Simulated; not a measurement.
System: AlPd in the L11 ordering, space group R-3m.

It takes space group R-3m (No. 166, trigonal). The conventional cell has a = 2.920 Å, b = 2.920 Å, c = 12.199 Å, α = 90.00°, β = 90.00°, γ = 120.00°. Nearest to Al lie 6 Pd at 2.64 Å and 6 Al at 2.92 Å. Nearest to Pd lie 6 Al at 2.64 Å and 6 Pd at 2.92 Å. Farther neighbours are not listed.

```cif
data_structure
_symmetry_space_group_name_H-M 'P 1'
_symmetry_Int_Tables_number 1
_cell_length_a 4.4019
_cell_length_b 4.4019
_cell_length_c 4.4019
_cell_angle_alpha 38.737
_cell_angle_beta 38.737
_cell_angle_gamma 38.737
_cell_volume 30.02
loop_
_atom_site_label
_atom_site_type_symbol
_atom_site_fract_x
_atom_site_fract_y
_atom_site_fract_z
_atom_site_occupancy
Al1 Al 0.00000 0.00000 0.00000 1
Pd2 Pd 0.50000 0.50000 0.50000 1
```

Level of theory: DFT PBE, scalar-relativistic, plane waves, PAW. Run with cutoff 420 eV, 6×6×6 k-mesh, Methfessel-Paxton occupations, smearing width 0.2 eV, 12×12×12 scattering mesh, electron occupations off, 2×2×2 q-mesh. The resistivity is not converged: the component that moves most changes by 25 % between the two finest meshes at 300 K. The structure is a hand-built model.

The structure was built from a prototype and need not be the compound's stable phase.

Question: What does the calculation give for the Eliashberg function α²F against phonon energy?

λ = 2∫α²F(ω)/ω dω weights soft modes most: the lower half of the spectrum holds 34 % of the area but 57 % of λ. Twice the integral of α²F/ω over this curve gives λ = 0.25, half of it from below 16.1 meV. The most distinct maxima of the Eliashberg function α²F (α²F) lie at 13.4, 33.7 and 34.7 meV, the highest at 33.7 meV.

The Eliashberg function α²F has structure finer than the step of the table below, so its rows give means over 1 meV, whole bins alone (the curve runs from 0.166 to 42.3 meV). Peaks (meV: height): α²F 13.4: 0.206, 33.7: 0.276, 34.7: 0.268; α²F tr 13.4: 0.251, 20.1: 0.0646, 33.7: 0.281, 34.7: 0.263.

The Eliashberg function α²F by phonon energy; means over each step:

```tsv
phonon energy (meV)	α²F	α²F tr
1	1.7e-5	0
2	1.9e-4	5.1e-5
3	9.7e-4	2.7e-4
4	0.00342	0.00131
5	0.00594	0.00310
6	0.00924	0.00638
7	0.0146	0.0125
8	0.0248	0.0236
9	0.0472	0.0443
10	0.0615	0.0635
11	0.0733	0.0825
12	0.106	0.129
13	0.160	0.194
14	0.123	0.138
15	0.0660	0.0698
16	0.0524	0.0560
17	0.0398	0.0425
18	0.0297	0.0324
19	0.0225	0.0271
20	0.0494	0.0569
21	0.0537	0.0513
22	0.0429	0.0366
23	0.0351	0.0288
24	0.0410	0.0342
25	0.0593	0.0502
26	0.0595	0.0502
27	0.0629	0.0537
28	0.0637	0.0545
29	0.0667	0.0583
30	0.0666	0.0593
31	0.0626	0.0550
32	0.0685	0.0597
33	0.109	0.106
34	0.221	0.225
35	0.226	0.227
36	0.200	0.195
37	0.172	0.157
38	0.0398	0.0331
39	0.0206	0.0165
40	0.0149	0.0110
41	0.00852	0.00590
```

The run (DFPT phonons and electron-phonon coupling, PBE, AlPd, 2 atoms, k-mesh 6×6×6, cutoff 420 eV, q-mesh 2×2×2, dense mesh 12×12×12) took 42 s on 4 threads of Arm Neoverse V2, shared host.

[Logs are printed without paths, hosts, clocks, repeated set-up lines and the standing remarks that a program may print on its own settings, such as how far it seeks lower states.]

[Hosts, paths, dates, database ids (printed as entryN), source tags and the programs' standing remarks are cut or masked in the printed files.]
